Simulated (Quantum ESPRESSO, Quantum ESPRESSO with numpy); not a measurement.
# BeCdO2 (invented, CuAu-ordered zincblende type): polar coupling, polarons and model mobilities, part 2 of 2

Wanted: Fröhlich constants, polaron energies and a first estimate of mobilities in BeCdO2 (invented, CuAu-ordered zincblende type). The cell was relaxed beforehand at this level; its volume lies 6.6 % under that of the starting entry.

Quantum ESPRESSO 7.5; DFT PBE, scalar-relativistic, plane waves, GBRV ultrasoft pseudopotentials.

So far. Step 5 (Linear response at Γ): The three lowest modes stand at up to 18 cm⁻¹ in size, where pure translations would give zero. Step 6 (dynmat.x): The highest mode in this list at Γ, 680.2 cm⁻¹, is mostly motion of Be (87 % of the kinetic energy). The infrared spectrum is led by the line at 492 cm⁻¹ (E X_5 W_3 I+R), followed by 680 (B_2 X_3 W_2 I+R) and 384 (B_2 X_3 W_2 I+R).

## (8) Zone-centre modes with the field of longitudinal waves

dynmat.in reads:

```
 &input
    fildyn='g.dyn',
    asr='simple',
    fileig='dynmat.eig',
    q(1)=0.0,
    q(2)=0.0,
    q(3)=1.0,
 /
```

Launch:

```
> dynmat.x -in dynmat.in > dynmat.out
```

The log of the run:

```text
[banner, memory and clock lines left out]
Program DYNMAT v.7.5

     Reading Dynamical Matrix from file g.dyn
     ...Force constants read
     ...epsilon and Z* read

     Polarizability (A^3 units)
     multiply by 0.403293 for Clausius-Mossotti correction
        15.874943    0.000000    0.000000
        -0.000000   15.874943    0.000000
         0.000000    0.000000   15.157035

     IR activities are in (D/A)^2/amu units

# mode   [cm-1]    [THz]      IR
    1     -0.00   -0.0000    0.0000
    2     -0.00   -0.0000    0.0000
    3      0.00    0.0000    0.0000
[...]
freq (    8) =      12.956998 [THz] =     432.198940 [cm-1]
[...]
freq (    9) =      14.745558 [THz] =     491.858855 [cm-1]
[...]
freq (   10) =      14.745558 [THz] =     491.858855 [cm-1]
[...]
freq (   11) =      17.049225 [THz] =     568.700927 [cm-1]
[...]
freq (   12) =      23.942590 [THz] =     798.638846 [cm-1]
[...]
(  0.000000   0.000000    -0.000000   0.000000     0.300470   0.000000   )
 ( -0.000000   0.000000     0.000000   0.000000     0.300470   0.000000   )
 **************************************************************************
```

The job ended after 0.46 s (1 thread of Arm Neoverse V2, shared host; peak memory 0.18 GiB).

## (9) Polaron and mobility models

The masses and dielectric data now enter closed formulas: Feynman's polaron for polar coupling, and, with the potentials and the stiffness, relaxation times for acoustic, polar and impurity scattering.

This step: DFT PBE, scalar-relativistic, plane waves, GBRV ultrasoft pseudopotentials (Quantum ESPRESSO with numpy post-processing).

This step gave:

```
electron hydrogenic level          : 16.5 meV, effective-mass donor or acceptor, conductivity mass and static constant
electron bohr radius               : 32.7 Å
Fröhlich estimate of the gap shift : -241.9 meV, zero-point, weak-coupling estimate
```

Parabolic valleys; elastic rates added, polar scattering with in-scattering (Rode's ladder). Electrons at 300 K, model:

```csv
n = N_ionised (cm^-3),mobility (cm²/Vs),|S| (uV/K),conductivity (S/cm),power factor (uW/cm K²)
1.00e15,1330,852,0.213,0.154
1.00e16,1280,655,2.05,0.88
1.00e17,1070,464,17.1,3.68
1.00e18,645,275,103,7.8
1.00e19,310,102,497,5.2
1.00e20,273,29,4370,3.74
```

Parabolic valleys; elastic rates added, polar scattering with in-scattering (Rode's ladder). Holes at 300 K, model:

```csv
n = N_ionised (cm^-3),mobility (cm²/Vs),|S| (uV/K),conductivity (S/cm),power factor (uW/cm K²)
1.00e15,21.9,1222,0.0035,0.00523
1.00e16,21.8,1023,0.0349,0.0365
1.00e17,21.2,827,0.34,0.232
1.00e18,18.7,635,3,1.21
1.00e19,13.2,447,21.1,4.22
1.00e20,8.83,251,141,8.9
```

Isotropic Froehlich model, one effective LO mode; binding, v, w, mass and radius near 0 K, while the mobility takes v and w at 300 K. Polarons, by row:

```csv
carrier,Froehlich alpha,alpha hw (meV),Feynman binding energy (meV),v,w,model mass v²/w² (band masses),radius (Å),Hellwarth mobility at 300 K (cm²/Vs)
electron,0.643,54.9,55.6,3.02,2.86,1.11,45.4,425
hole,2.19,187,193,3.23,2.64,1.5,7.03,7.48
```

300 K, model. The mobility by carriers; values in cm²/Vs:

```csv
carriers (cm^-3),"electron, mobility","hole, mobility"
1.0e15,1330,21.9
1.0e16,1280,21.8
1.0e17,1070,21.2
1.0e18,645,18.7
1.0e19,310,13.2
1.0e20,273,8.83
```

Models at n = N_ionised = 1e16 cm^-3; no intervalley or optical deformation scattering. Electron mobility against temperature; values in cm²/Vs:

```csv
temperature (K),Hellwarth polaron,acoustic,polar optical,impurity,total
100,1.2e5,3.9e5,1.1e6,25200,21100
150,6520,2.1e5,42300,39800,15500
200,1610,1.4e5,7990,55800,5950
300,425,74700,1360,90900,1280
400,226,48500,525,1.3e5,510
500,156,34700,288,1.7e5,283
700,102,21000,145,2.6e5,144
```

Models at n = N_ionised = 1e16 cm^-3; no intervalley or optical deformation scattering. Hole mobility against temperature; values in cm²/Vs:

```csv
temperature (K),Hellwarth polaron,acoustic,polar optical,impurity,total
100,2190,361,28200,4920,283
150,116,197,1070,8160,148
200,28.4,128,202,11700,71.9
300,7.48,69.5,34.5,19800,21.8
400,3.97,45.2,13.2,28700,9.87
500,2.76,32.3,7.28,38500,5.8
700,1.85,19.5,3.66,59900,3.05
```

Formulas: α = (e²/4πε₀ħ)(1/ε∞ − 1/ε₀)√(m/2ħω) with the density-of-states mass of one valley; Feynman's variational v and w at temperature (Ōsaka), with Hellwarth's mobility on the conductivity mass; acoustic rate ∝ D² kT g(E)/C; Brooks–Herring impurities; elastic rates added at each energy, and the polar term solved with its in-scattering on Rode's ladder of energies E ± ħω; hydrogenic level 13.6 eV · m/ε₀² on the conductivity mass.

The models took:

| Item | Value |
| --- | --- |
| masses from | DFT PBE, scalar-relativistic, plane waves, GBRV ultrasoft pseudopotentials  |
| coupling from | DFT PBE, scalar-relativistic, plane waves, GBRV ultrasoft pseudopotentials  |
| ε∞ | 5.439  |
| ε static | 13.32  |
| LO energy | 85.36 meV, effective (Hellwarth-Biaggio B) |
| longitudinal modulus | 231.5 GPa |
| potential reference | deepest semicore band  |
| electron DOS mass | 0.219 m_e, one valley and band |
| electron conductivity mass | 0.216 m_e |
| electron valleys or bands | 1  |
| electron deformation potential | 2.92 eV (0.5 at least) |
| hole DOS mass | 2.53 m_e, one valley and band |
| hole conductivity mass | 2.52 m_e |
| hole valleys or bands | 2  |
| hole deformation potential | 4.48 eV (0.5 at least) |

## (10) Summary of results

```json
{
  "electron polaron": "α = 0.643, binding 55.6 meV, Hellwarth mobility (polar modes) 425 cm²/Vs at 300 K",
  "hole polaron": "α = 2.19, binding 193 meV, Hellwarth mobility (polar modes) 7.48 cm²/Vs at 300 K",
  "electron mobility, model, 300 K, 1e17 cm⁻³": "1070 cm²/Vs",
  "hole mobility, model, 300 K, 1e17 cm⁻³": "21.2 cm²/Vs",
  "electron hydrogenic level": "16.5 meV, effective-mass donor or acceptor, conductivity mass and static constant",
  "electron bohr radius": "32.7 Å",
  "Fröhlich estimate of the gap shift": "-241.9 meV, zero-point, weak-coupling estimate"
}
```

**Reading.** The electron couples weakly to the polar modes (α under 1), and a band picture holds. The hole couples with intermediate strength, and forms a large polaron of raised mass. The continuum model cannot tell whether a carrier traps itself on a few atoms, as holes do in many halides and oxides. Two models stand side by side: the polaron model dresses the carrier and counts polar modes alone, while the relaxation-time model keeps the bare mass and adds acoustic and impurity scattering, so their mobilities need not agree. Hellwarth's formula also reads low where kT is well under the phonon energy, by about 3kT/2ħω. For electrons at 300 K and 1e16 cm⁻³ the polar optical scattering limits the model's mobility. For holes at 300 K and 1e16 cm⁻³ the polar optical scattering limits the model's mobility. The pressure coefficient in the table follows from the strain along each axis, since pressure strains this cell unevenly. These are closed-form models on parabolic, isotropic bands, good for trends. They leave out intervalley, optical deformation and piezoelectric scattering, so where polar coupling is weak the mobilities can be several times too high, for holes up to ten times. Semilocal functionals usually give gaps that are too small, and light masses that are too light along with them. Spin–orbit coupling is left out, which can shift and split bands of the heavier elements. The structure was built on a prototype and is not known to exist; its stability against other structures was not tested. Below cubic symmetry pressure strains the axes unequally, so the pressure coefficient is built from the potentials along the axes and differs from −a/B.

[Launcher and loader lines and one remark on files are left out of these logs.]

[Logs are printed without paths, hosts, clocks, repeated set-up lines and the standing remarks that a program may print on its own settings, such as how far it seeks lower states.]

[Hosts, paths, dates, database ids (printed as entryN), source tags and the programs' standing remarks are cut or masked in the printed files.]
